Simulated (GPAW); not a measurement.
## CdBr2 (2H monolayer): G0W0 on several meshes in GPAW

Wanted: mesh dependence and cost of G0W0 for CdBr2 (2H monolayer).

Main program and level: GPAW 26.7.0; LDA and many-body steps on it, plane waves.

This is a report of a sequence of runs, with most program output left out.

## 1. The starting structure

The cell holds 3 atoms: 1 Cd and 2 Br. Its edges and angles: a = 3.761 Å, b = 3.761 Å, c = 14.400 Å, α = 90.0°, β = 90.0°, γ = 120.0°. Vacuum lies along c.

Structure file:

```xyz
3
Lattice="3.7614 0.0000 0.0000 -1.8807 3.2575 0.0000 0.0000 0.0000 14.4000" Properties=species:S:1:pos:R:3
Cd    0.0000    2.1717    7.2000
Br    1.8807    1.0858    8.9052
Br    1.8807    1.0858    5.4948
```

The structure was relaxed with LDA. The runs that relaxed it are not among those shown.

## 2. Empty states on the mesh, 9×9×1 mesh, 296 bands

This step: GPAW 26.7.0; DFT, LDA, plane waves, PAW.

The sums over transitions need many empty states on a uniform mesh; this step solves for them.

Contents of run.py:

```python
import json
import numpy as np
from gpaw.mpi import world
from gpaw import GPAW

calc = GPAW('gs.gpw').fixed_density(kpts={'size': (9, 9, 1), 'gamma': True},
    parallel={'domain': 1, 'band': 1},
    txt='nscf.txt')
calc.diagonalize_full_hamiltonian(nbands=296)
calc.write('full.gpw', mode='all')
res = {}
kpts = calc.get_ibz_k_points()
res['kpts'] = kpts
res['eigenvalues'] = [calc.get_eigenvalues(kpt=k) for k in range(len(kpts))]
res['n_electrons'] = calc.get_number_of_electrons()

if world.rank == 0:
    with open('result.json', 'w') as f:
        json.dump(res, f, default=lambda x: x.tolist())
```

Started as:

```
$ mpirun -n 8 gpaw python run.py
```

Elapsed: 2 min, on 8 MPI ranks of Arm Neoverse V1, shared host; peak memory 8.8 GiB.

This step gave:

```yaml
gap: 2.567 eV
k_of_the_valence_top: 0, 0, 0
k_of_the_conduction_bottom: 0, 0, 0
least_direct_gap: 2.567 eV
k_points_computed: 12
lowest_point_of_the_top_converged_band_above_the_valence_top: 78.1621 eV
```

On this mesh the gap is 2.567 eV.

## 3. 9×9×1

Now the one-shot GW correction: screening in the RPA, then the self-energy of the levels asked for.

This step: G0W0 on LDA, plane waves, PAW.

Contents of run.py:

```python
import json
import numpy as np
from gpaw.mpi import world
from gpaw.response.g0w0 import G0W0

gw = G0W0('full.gpw',
    filename='gw',
    kpts=[0],
    bands=(11, 15),
    ecut=48,
    nbands=133,
    truncation='2D',
    integrate_gamma='sphere',
    q0_correction=True,
    frequencies={'type': 'nonlinear', 'domega0': 0.15, 'omega2': 15.0},
    eta=0.1,
    nblocksmax=True)
gw.calculate()
res = {mode: {k: v for k, v in r.items() if k != 'sigma_eskwn'}
       for mode, r in gw.all_results.items()}

if world.rank == 0:
    with open('result.json', 'w') as f:
        json.dump(res, f, default=lambda x: x.tolist())
```

Started as:

```
$ mpirun -n 8 gpaw python run.py
```

Run time: 97 s. Hardware: 8 MPI ranks; peak memory 3.4 GiB; 13 min of CPU time.

Numbers from this step:

| Property | Result |
| --- | --- |
| G0W0 gap on the points computed | 4.826 eV |
| least direct G0W0 gap on the computed points | 4.826 eV |
| Z at the valence top | 0.7861 |
| Z at the conduction bottom | 0.8231 |
| starting gap on the mesh | 2.567 eV |
| k of the valence top | 0, 0, 0 |
| k of the conduction bottom | 0, 0, 0 |

The gap on the mesh goes from 2.57 eV to 4.83 eV, a correction of +2.26 eV.

## 4. Empty states on the mesh, 6×6×1 mesh, 143 bands

This step: DFT, LDA, plane waves, PAW.

Contents of run.py:

```python
import json
import numpy as np
from gpaw.mpi import world
from gpaw import GPAW

calc = GPAW('gs.gpw').fixed_density(kpts={'size': (6, 6, 1), 'gamma': True},
    nbands=166,
    convergence={'bands': 143},
    txt='nscf.txt')
calc.write('full.gpw', mode='all')
res = {}
kpts = calc.get_ibz_k_points()
res['kpts'] = kpts
res['eigenvalues'] = [calc.get_eigenvalues(kpt=k) for k in range(len(kpts))]
res['n_electrons'] = calc.get_number_of_electrons()

if world.rank == 0:
    with open('result.json', 'w') as f:
        json.dump(res, f, default=lambda x: x.tolist())
```

Started as:

```
$ mpirun -n 8 gpaw python run.py
```

The job ended after 31 s (8 MPI ranks; peak memory 1.5 GiB; 3.9 min of CPU time).

This step gave:

| Item | Value |
| --- | --- |
| gap | 2.567 eV |
| k of the valence top | 0, 0, 0 |
| k of the conduction bottom | 0, 0, 0 |
| least direct gap | 2.567 eV |
| k points computed | 7 |
| lowest point of the top converged band, above the valence top | 47.44 eV |

On this mesh the gap is 2.567 eV.

## 5. 6×6×1

This step: G0W0 on LDA, plane waves, PAW.

Contents of run.py:

```python
import json
import numpy as np
from gpaw.mpi import world
from gpaw.response.g0w0 import G0W0

gw = G0W0('full.gpw',
    filename='gw',
    kpts=[0],
    bands=(11, 15),
    ecut=48,
    nbands=133,
    truncation='2D',
    integrate_gamma='sphere',
    q0_correction=True,
    frequencies={'type': 'nonlinear', 'domega0': 0.15, 'omega2': 15.0},
    eta=0.1,
    nblocksmax=True)
gw.calculate()
res = {mode: {k: v for k, v in r.items() if k != 'sigma_eskwn'}
       for mode, r in gw.all_results.items()}

if world.rank == 0:
    with open('result.json', 'w') as f:
        json.dump(res, f, default=lambda x: x.tolist())
```

Started as:

```
$ mpirun -n 8 gpaw python run.py
```

It took 29 s on 8 MPI ranks; peak memory 2.4 GiB.

This step gave:

| Item | Value |
| --- | --- |
| G0W0 gap on the points computed | 4.840 eV |
| least direct G0W0 gap on the computed points | 4.840 eV |
| Z at the valence top | 0.7883 |
| Z at the conduction bottom | 0.8224 |
| starting gap on the mesh | 2.567 eV |
| k of the valence top | 0, 0, 0 |
| k of the conduction bottom | 0, 0, 0 |

Against G0W0 in GPAW (9×9×1 mesh, 133 bands, screening to 48 eV, full frequency, Hilbert transform), the gap moves by +0.014 eV.

## 6. Side by side

Times are wall times on 8 MPI ranks of Arm Neoverse V1, shared host, good to a factor of about two.

| run | mesh | bands | screening cutoff (eV) | DFT gap (eV) | gap on the mesh (eV) | direct (eV) | time |
| --- | --- | --- | --- | --- | --- | --- | --- |
| 9×9×1 | 9×9×1 | 133 | 48 | 2.567 | 4.826 | 4.826 | 97 s |
| 6×6×1 | 6×6×1 | 133 | 48 | 2.567 | 4.840 | 4.840 | 29 s |

## 7. What came out

| Quantity | Value |
| --- | --- |
| 9×9×1 | 4.826 eV |
| 6×6×1 | 4.840 eV |
| known limits | not at the basis limit; no spin-orbit coupling |

6×6×1: +0.014 eV against 9×9×1. Bands and cutoff are finite, so the gap is not at the basis limit. The miss can reach some tenths of an eV and take either sign; the mesh is an error of its own. These stock PAW sets were not made for GW; the filled d or f shell of Br lies in the frozen core, which bears on start and correction. In the G0W0 runs levels were corrected at 1 k point alone, so a gap called «on the mesh» is the least over those, and an edge elsewhere would be missed. The many-body steps are scalar-relativistic: spin-orbit coupling is not in them.

[Paths, hosts, dates, memory and timing lines, banners, echoed tables and standing remarks are left out of the program output.]

[Logs are printed without paths, hosts, clocks, repeated set-up lines and the standing remarks that a program may print on its own settings, such as how far it seeks lower states.]

[Runs of the session that timed out or met a known fault of the program may be left out.]

[Hosts, paths, dates, database ids (printed as entryN), source tags and the programs' standing remarks are cut or masked in the printed files.]
